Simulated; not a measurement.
## AgRh in the L11 ordering: electron–phonon coupling and resistivity

Wanted: the electron–phonon coupling λ, α²F(ω) and the phonon-limited resistivity of AgRh in the L11 ordering, on meshes from cheap to dear.

Method: DFT LDA, scalar-relativistic, plane waves, PAW, in the first sound run; inputs show where later runs differ.

Report form: the programs' logs are mostly left out.

The structure was built from a prototype and need not be the compound's stable phase.

## (1) Starting point

Symmetry: R-3m, No. 166, trigonal system. The conventional cell has a = 2.793 Å, b = 2.793 Å, c = 13.684 Å, α = 90.00°, β = 90.00°, γ = 120.00°. Ag has 6 Ag at 2.79 Å and 6 Rh at 2.79 Å nearest. Nearest to Rh lie 6 Ag at 2.79 Å and 6 Rh at 2.79 Å. Farther neighbours are not listed.

## (2) Rough relaxation

Large forces or a large pressure at the start call for a first relaxation with loose thresholds.

input.yaml

```yaml
crystal:
  lattice:
    - [3.95032, 1.97516, 1.97516]
    - [1.97516, 3.95032, 1.97516]
    - [1.97516, 1.97516, 3.95032]
  atoms:
    - { symbol: Ag, position: [0.0, 0.0, 0.0] }
    - { symbol: Rh, position: [0.5, 0.5, 0.5] }
kpoints:
  mp_grid: { grid: [9, 9, 9] }
hamiltonian:
  xc: lda
scf:
  occupations: { method: gaussian, width: 0.1 }
output:
  forces: true
  stress: true
  eigenvalues: true
relax:
  adjacent_minimum: "off"
  f_tol: 0.05
  max_steps: 80
  cell: { stress_tol: 0.5 }
```

Started as:

```console
$ dft run input.yaml --threads 4 --pin off --max-ram 8192MiB --backend cpu --events-out ev --progress --plain --runs-dir out
```

Wall time 3.6 s (4 threads of Arm Neoverse V2, shared host); peak memory 0.35 GiB.

Step by step:

```csv
step,energy less that of the first step (eV),largest force component (eV/Å),pressure (GPa),volume (Å³)
1,0.0000,0.0000,-11.09,30.82
2,-0.0095,0.0000,14.36,27.41
3,-0.0754,0.0000,-1.51,29.23
4,-0.0772,0.0000,-0.12,29.04
5*,-0.0767,0.0000,-0.12,29.04
```

Relaxation steps marked * repeat the geometry before them on a plane-wave basis chosen anew for their cell, so energy and pressure can jump there.

The run keeps the 12 symmetry operations that it works with, so distortions that break them were not tested.

```csv
"conventional cell, symmetrised",before,after,change
a (Å),2.793,2.717,-2.7 %
b (Å),2.793,2.717,-2.7 %
c (Å),13.684,13.630,-0.4 %
volume (Å³/atom),15.41,14.52,-5.8 %
```

Final coordinates:

```cif
data_structure
_symmetry_space_group_name_H-M 'P 1'
_symmetry_Int_Tables_number 1
_cell_length_a 4.8065
_cell_length_b 4.8065
_cell_length_c 4.8065
_cell_angle_alpha 32.834
_cell_angle_beta 32.834
_cell_angle_gamma 32.834
_cell_volume 29.04
loop_
_atom_site_label
_atom_site_type_symbol
_atom_site_fract_x
_atom_site_fract_y
_atom_site_fract_z
_atom_site_occupancy
Ag1 Ag 0.00000 0.00000 0.00000 1
Rh2 Rh 0.50000 0.50000 0.50000 1
```

Numbers from this step:

```yaml
pressure: -0.1196 GPa
volume_per_atom: 14.52 Å³
metallic_on_mesh: yes
gap_on_the_k_mesh: 0 eV
```

The largest force is now zero by symmetry and the largest stress component 0.28 GPa.

## (3) Relaxing cell and atoms

The structure is brought to rest under this functional.

input.yaml

```yaml
crystal:
  lattice:
    - [3.9038828074, 1.9827519286, 1.9827519286]
    - [1.9827519286, 3.9038828074, 1.9827519286]
    - [1.9827519286, 1.9827519286, 3.9038828074]
  atoms:
    - { symbol: Ag, position: [0.0, 0.0, 0.0] }
    - { symbol: Rh, position: [0.5, 0.5, 0.5] }
kpoints:
  mp_grid: { grid: [12, 12, 12] }
hamiltonian:
  xc: lda
scf:
  occupations: { method: gaussian, width: 0.1 }
output:
  forces: true
  stress: true
  eigenvalues: true
  write_density: true
  write_potential: true
  elf: true
  volumetric_format: npy
relax:
  adjacent_minimum: "off"
  f_tol: 0.005
  max_steps: 80
  cell: { stress_tol: 0.05 }
```

Elapsed: 7.1 s, on 4 threads; peak memory 0.41 GiB.

Relaxation path:

```csv
step,energy less that of the first step (eV),largest force component (eV/Å),pressure (GPa),volume (Å³)
1,0.0000,0.0000,-0.16,29.04
2,-0.0006,0.0000,0.13,29.02
3,-0.0005,0.0000,-0.13,29.05
4,-0.0006,0.0000,0.00,29.04
5,-0.0006,0.0000,0.00,29.04
```

The log counts 1 steps on a newly chosen plane-wave basis, not all of them marked here; energy and pressure can jump at such steps.

```csv
"conventional cell, symmetrised",before,after,change
a (Å),2.717,2.711,-0.2 %
b (Å),2.717,2.711,-0.2 %
c (Å),13.630,13.689,+0.4 %
volume (Å³/atom),14.52,14.52,-0.0 %
```

Final coordinates:

```
Ag Rh
1.0
     3.91228    1.99555    1.99555
     1.99555    3.91228    1.99555
     1.99555    1.99555    3.91228
Ag Rh
1 1
Direct
  0.00000 0.00000 0.00000
  0.50000 0.50000 0.50000
```

This step gave:

```
pressure : 1.53e-4 GPa
```

Valence density in the ac plane of the conventional cell at fractional y = 0.333, with atoms of Ag and Rh within 0.2 Å of it. It is the smooth field of the valence electrons, not physical close to the nuclei.

Ten steps, logarithmic in the rise over the least value, from '0' (0 e/Å³) to '9' (16 e/Å³), each cell a mean:
```
3444432211000112
1111111111111111
1110112345665542
3211235688999875
3211124678888765
1100111234444322
1222221111101111
3455543211000122
3444432210000112
1111111000000001
2222221100000011
3455443211111123
3444432211111122
1111111111111111
1100112345666542
3211135789999875
3211124678999865
1100011234444321
1222221111111111
3455443211111122
3444433211001112
1122111000000001
1222221100000001
3455443211000122
```
Columns run along a (2.7 Å), rows up along c (13.7 Å), edges of the conventional cell, whose origin can differ from the input's. Atoms in or near the plane, at fractional coordinates: Ag at (0.67, 0.33), Rh at (0.67, 0.83).

ELF in the ac plane of the conventional cell at fractional y = 0.333, with atoms of Ag and Rh within 0.2 Å of it. It is the smooth field of the valence electrons, not physical close to the nuclei.

Values, 24 rows by 16 columns, each cell a mean:
```
0.27 0.31 0.34 0.34 0.32 0.28 0.24 0.20 0.19 0.20 0.20 0.20 0.20 0.19 0.20 0.23
0.20 0.20 0.20 0.20 0.20 0.20 0.20 0.21 0.21 0.22 0.22 0.22 0.22 0.21 0.21 0.20
0.23 0.22 0.22 0.22 0.22 0.22 0.26 0.33 0.40 0.45 0.47 0.47 0.45 0.41 0.35 0.28
0.31 0.25 0.25 0.25 0.24 0.28 0.41 0.57 0.68 0.73 0.75 0.75 0.74 0.70 0.61 0.46
0.29 0.23 0.24 0.25 0.23 0.26 0.38 0.52 0.63 0.69 0.71 0.71 0.70 0.66 0.56 0.42
0.21 0.21 0.21 0.21 0.21 0.21 0.23 0.26 0.30 0.33 0.35 0.35 0.34 0.31 0.28 0.24
0.20 0.21 0.22 0.23 0.22 0.21 0.20 0.20 0.21 0.21 0.22 0.22 0.21 0.21 0.20 0.20
0.29 0.34 0.37 0.38 0.36 0.32 0.27 0.22 0.19 0.19 0.19 0.19 0.19 0.18 0.20 0.24
0.27 0.31 0.33 0.33 0.32 0.29 0.25 0.21 0.18 0.17 0.17 0.17 0.17 0.17 0.19 0.22
0.20 0.21 0.21 0.21 0.21 0.20 0.19 0.19 0.18 0.17 0.16 0.16 0.17 0.17 0.18 0.19
0.24 0.25 0.26 0.26 0.25 0.23 0.22 0.21 0.21 0.21 0.21 0.20 0.20 0.20 0.21 0.22
0.33 0.38 0.41 0.41 0.38 0.33 0.27 0.23 0.23 0.25 0.26 0.26 0.25 0.23 0.24 0.27
0.30 0.35 0.38 0.38 0.35 0.30 0.25 0.23 0.23 0.25 0.27 0.27 0.25 0.24 0.24 0.26
0.22 0.22 0.23 0.23 0.22 0.21 0.21 0.21 0.21 0.22 0.22 0.22 0.22 0.21 0.21 0.21
0.21 0.19 0.19 0.19 0.19 0.20 0.23 0.28 0.33 0.38 0.41 0.41 0.39 0.35 0.29 0.24
0.30 0.21 0.18 0.18 0.20 0.27 0.37 0.49 0.59 0.68 0.74 0.75 0.70 0.62 0.52 0.41
0.27 0.20 0.18 0.18 0.19 0.24 0.34 0.44 0.53 0.61 0.67 0.68 0.64 0.56 0.47 0.37
0.20 0.20 0.20 0.20 0.20 0.20 0.21 0.23 0.26 0.29 0.31 0.31 0.30 0.27 0.24 0.21
0.23 0.24 0.25 0.26 0.25 0.24 0.23 0.22 0.22 0.23 0.23 0.23 0.23 0.22 0.22 0.22
0.31 0.37 0.41 0.42 0.39 0.34 0.29 0.25 0.24 0.25 0.27 0.27 0.26 0.24 0.23 0.25
0.28 0.33 0.36 0.37 0.35 0.32 0.27 0.24 0.23 0.23 0.24 0.25 0.24 0.23 0.22 0.24
0.21 0.22 0.23 0.23 0.23 0.22 0.21 0.20 0.20 0.19 0.19 0.19 0.19 0.19 0.20 0.21
0.21 0.23 0.23 0.23 0.23 0.21 0.19 0.18 0.17 0.17 0.16 0.16 0.16 0.17 0.18 0.20
0.30 0.35 0.37 0.37 0.35 0.31 0.26 0.21 0.18 0.17 0.18 0.18 0.18 0.18 0.21 0.25
```
Columns run along a (2.7 Å), rows up along c (13.7 Å), edges of the conventional cell, whose origin can differ from the input's. Atoms in or near the plane, at fractional coordinates: Ag at (0.67, 0.33), Rh at (0.67, 0.83).

Electrostatic potential energy in the ac plane of the conventional cell at fractional y = 0.333, with atoms of Ag and Rh within 0.2 Å of it. With pseudopotentials it is smooth inside the atoms' cores, unlike the true potential.

Ten even steps from '0' (-39 eV) to '9' (23 eV), each cell a mean:
```
7766778999999998
9999999999999999
9999998764434578
7899975100000003
7999986200000025
9999999877666789
9888899999999999
7666677899999998
7766778999999998
9999999999999999
9888899999999999
6544567899999988
7665678999999998
9999999999999999
9999998776556678
7899976433222345
7999986543333456
9999999887777889
9888899999999999
7554567899999998
7665678899999998
9999999999999999
9888899999999999
7666678899999988
```
Columns run along a (2.7 Å; values clipped at the 3rd and 97th percentile), rows up along c (13.7 Å), edges of the conventional cell, whose origin can differ from the input's. Atoms in or near the plane, at fractional coordinates: Ag at (0.67, 0.33), Rh at (0.67, 0.83).

The largest force is now zero by symmetry and the largest stress component 6.8e-4 GPa.

## (4) Relaxing tightly for phonons

No force is left; the cell is relaxed once more with another smearing and tight thresholds.

input.yaml

```yaml
crystal:
  lattice:
    - [3.9122780489, 1.9955526719, 1.9955526719]
    - [1.9955526719, 3.9122780489, 1.9955526719]
    - [1.9955526719, 1.9955526719, 3.9122780489]
  atoms:
    - { symbol: Ag, position: [0.0, 0.0, 0.0] }
    - { symbol: Rh, position: [0.5, 0.5, 0.5] }
kpoints:
  mp_grid: { grid: [12, 12, 12] }
hamiltonian:
  xc: lda
scf:
  occupations: { method: methfessel_paxton, width: 0.2 }
output:
  forces: true
  stress: true
  eigenvalues: true
relax:
  adjacent_minimum: "off"
  f_tol: 0.001
  max_steps: 60
  cell: { stress_tol: 0.01 }
```

It took 5.1 s on 4 threads; peak memory 0.41 GiB; 19 s of CPU time.

Little changed from the start: no atom moved by 0.005 Å and no cell edge by 0.1 %.

Numbers from this step:

| Quantity | Value |
| --- | --- |
| pressure | 0.001229 GPa |

The largest force is now zero by symmetry and the largest stress component 0.0015 GPa, small enough for phonons.

## (5) Phonons: q 2×2×2, k 8×8×8

Before any scattering is computed, the phonons show whether the structure is a minimum.

input.yaml

```yaml
crystal:
  lattice:
    - [3.9119511706, 1.9952592978, 1.9952592978]
    - [1.9952592978, 3.9119511706, 1.9952592978]
    - [1.9952592978, 1.9952592978, 3.9119511706]
  atoms:
    - { symbol: Ag, position: [0.0, 0.0, 0.0] }
    - { symbol: Rh, position: [0.5, 0.5, 0.5] }
kpoints:
  mp_grid: { grid: [8, 8, 8] }
hamiltonian:
  xc: lda
scf:
  occupations: { method: methfessel_paxton, width: 0.2 }
output:
  eigenvalues: true
phonons:
  method: dfpt
  qmesh: [2, 2, 2]
  temperatures: { t_max: 1000, t_step: 50 }
  qpath:
    path:
      - [[0.0, 0.0, 0.0], [0.5, 0.5, 0.5], [0.81372423, 0.18627577, 0.5]]
      - [[0.5, -0.18627577, 0.18627577], [0.5, 0.0, 0.0], [0.0, 0.0, 0.0], [0.34313788, -0.34313788, 0.0]]
      - [[0.65686212, 0.0, 0.34313788], [0.5, 0.0, 0.5], [0.0, 0.0, 0.0]]
    npoints: 10
```

Wall time 61 s (4 threads); peak memory 0.75 GiB.

Numbers from this step:

```yaml
zero_point_energy: 0.05252 eV/cell
share_of_imaginary_modes_in_the_plain_interpolation_between_solved_wavevectors: 0
highest_frequency_solved_or_plainly_interpolated: 244 cm⁻¹
debye_temperature_second_moment: 278 K
```

Solved on the 2×2×2 mesh alone; all other wavevectors are interpolated. Phonon branches along the path, in cm⁻¹:

```csv
point,branch 1,branch 2,branch 3,branch 4,branch 5,branch 6
Γ,0,0,0,107,107,240
halfway,35,35,90,97,97,221
T,64,64,74,74,166,169
halfway,90,90,125,136,178,193
H2,103,118,139,180,199,216
jump to H0,103,118,139,180,199,216
halfway,113,115,159,163,175,226
L,122,123,136,146,169,236
halfway,59,87,122,127,178,209
Γ,0,0,0,107,107,240
halfway,45,108,137,140,190,202
S0,104,118,140,182,200,214
jump to S2,104,118,140,182,200,214
halfway,84,106,135,164,196,236
F,75,83,142,144,201,244
halfway,52,64,126,138,174,211
Γ,0,0,0,107,107,240
```

Lowest modes at the softest wavevector of the mesh. The modes at q = (0.500, 0.500, 0.500) (shares of kinetic energy by element, %):

```csv
mode,frequency (cm⁻¹),Ag %,Rh %
1,63.9,0,100
2,63.9,0,100
3,74.3,100,0
4,74.3,100,0
5,166.5,0,100
6,168.6,100,0
```

Displacements in mode 1 (63.9 cm⁻¹), the largest set to 1, in the home cell (x, y, z of the real part, then of the imaginary part):
```
Ag1  0.00  0.00  0.00  0.00  0.00  0.00
Rh2  0.98 -1.00  0.02 -0.04 -0.03  0.07
```

Displacements in mode 5 (166.5 cm⁻¹), the largest set to 1, in the home cell:
```
Ag1  0.00  0.00  0.00
Rh2 -1.00 -1.00 -1.00
```

Among the solved wavevectors the lowest mode, translations apart, is 63.9 cm⁻¹, so these are real on this k mesh.

## (6) Electron–phonon run: q 2×2×2, k 8×8×8, scattering 12×12×12

A first run on coarse meshes.

Edit input.yaml of step 5 so:

```diff
@@ -26 +26,5 @@
     npoints: 10
+  electrical_resistivity:
+    mesh: [12, 12, 12]
+    temperatures: [20.0, 50.0, 77.0, 100.0, 150.0, 200.0, 300.0, 400.0, 600.0, 800.0]
+  electron_occupations: "off"
```

The job ended after 2.9 min (4 threads; peak memory 1.1 GiB).

Numbers from this step:

```
resistivity at 300 K                 : 17.07 μΩ cm, mean of the axes
coupling constant λ                  : 0.5439
density of states at the Fermi level : 1.373 states/eV a spin and cell
log mean phonon energy ħω_log        : 12.19 meV
transport coupling constant λ_tr     : 0.7634, 0.7634, 0.7634 (xx, yy, zz)
Drude plasma energy                  : 6.959, 6.959, 6.959 eV (xx, yy, zz)
resistivity times mean free path     : 5.618, 5.618, 5.618 × 10⁻¹⁶ Ω m² (xx, yy, zz)
second-moment phonon energy ħω₂      : 14.03 meV, from the broadened α²F curve
coupling λ by branch                 : 0.21, 0.146, 0.0855, 0.0601, 0.0317, 0.00995 (branches by rank of frequency)
```

Phonon-limited, linearised Boltzmann equation on a 12x12x12 mesh. Resistivity, along x against temperature:

```csv
temperature (K),"resistivity, along x (μΩ cm)"
20,0.0577
50,1.21
77,2.96
100,4.53
150,7.81
200,11.0
300,17.1
400,23
600,34.3
800,44.9
```

The crystal's axes are tilted against x, y and z, so components by x, y and z mix them. Some states were left unconverged by the eigensolver. By its own test the run is not converged in the mesh. λ = 0.544 and 17.1 μΩ cm at 300 K. The run's own test puts 35 % between its two finest meshes on the component of the resistivity at 300 K that moves most, so it is not converged.

(Continued in part 2 of 2.)

[Logs are printed without paths, hosts, clocks, repeated set-up lines and the standing remarks that a program may print on its own settings, such as how far it seeks lower states.]

[Hosts, paths, dates, database ids (printed as entryN), source tags and the programs' standing remarks are cut or masked in the printed files.]
